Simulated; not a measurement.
## BiN (hypothetical): pressure against volume, fitted and tested on a withheld row

System: BiN (hypothetical), 1 Bi and 1 N in the cell, space group F-43m. From the study “BiN (hypothetical, F-43m): a volume series of phonon spectra”.

Method: DFT PBE, scalar-relativistic, plane waves, PAW. Settings shared by all rows: cutoff 420 eV, 16×16×16 k-mesh, Methfessel-Paxton occupations, smearing width 0.2 eV. Imaginary modes appear at V/V0 = 0.97, 0.985, 1, 1.015, 1.03 and 1.05, so too few stable volumes remain for a free-energy fit. In a metal soft modes also hang on the k-mesh and the smearing, which were not converged here.

Each row is one run; the cell is scaled evenly and the fractional positions agree within 0.0002.

The table, with one value held back (times on 4 threads of Arm Neoverse V1, shared host):

```csv
volume (Å³/atom),pressure (GPa),time
20.757,2.721,2 s
21.078,1.307,2 s
21.72,?,2.1 s
22.041,-2.330,2.1 s
22.469,-3.693,2.1 s
```

**Question.** Choose a law, fit it, and give the withheld pressure (volume = 21.72 Å³/atom).

**Law.** The bulk modulus is B = −dP/d ln V, and it changes with volume, so the pressure is fitted as a parabola in u = ln(V/21.72). In symbols, P = c0 + c1 u + c2 u², with pressure in GPa.

**Fit.** Least squares on 4 rows gives c0 = -1.21155, c1 = -78.9332 and c2 = 170.633.

```csv
volume (Å³/atom),u,computed,fit,computed − fit
20.757,-0.04535,2.721,2.7190,0.0020
21.078,-0.030004,1.307,1.3103,-0.0033
22.041,0.014671,-2.330,-2.3328,0.0028
22.469,0.033903,-3.693,-3.6915,-0.0015
```

At V = 21.72, where u = 0, the slope gives B = −dP/d ln V = 78.9 GPa. The fit crosses zero pressure at u = -0.0149, V = 21.4 Å³/atom.

**Prediction.** At volume = 21.72 Å³/atom, u = 0, so the law predicts -1.2115 GPa. The computed value is -1.211 GPa, within one unit of its last digit of the prediction. The row lies between fitted rows, so this is an interpolation.

[Logs are printed without paths, hosts, clocks, repeated set-up lines and the standing remarks that a program may print on its own settings, such as how far it seeks lower states.]

[Hosts, paths, dates, database ids (printed as entryN), source tags and the programs' standing remarks are cut or masked in the printed files.]

[A step with changed settings may run another functional than the one named; its input shows which.]
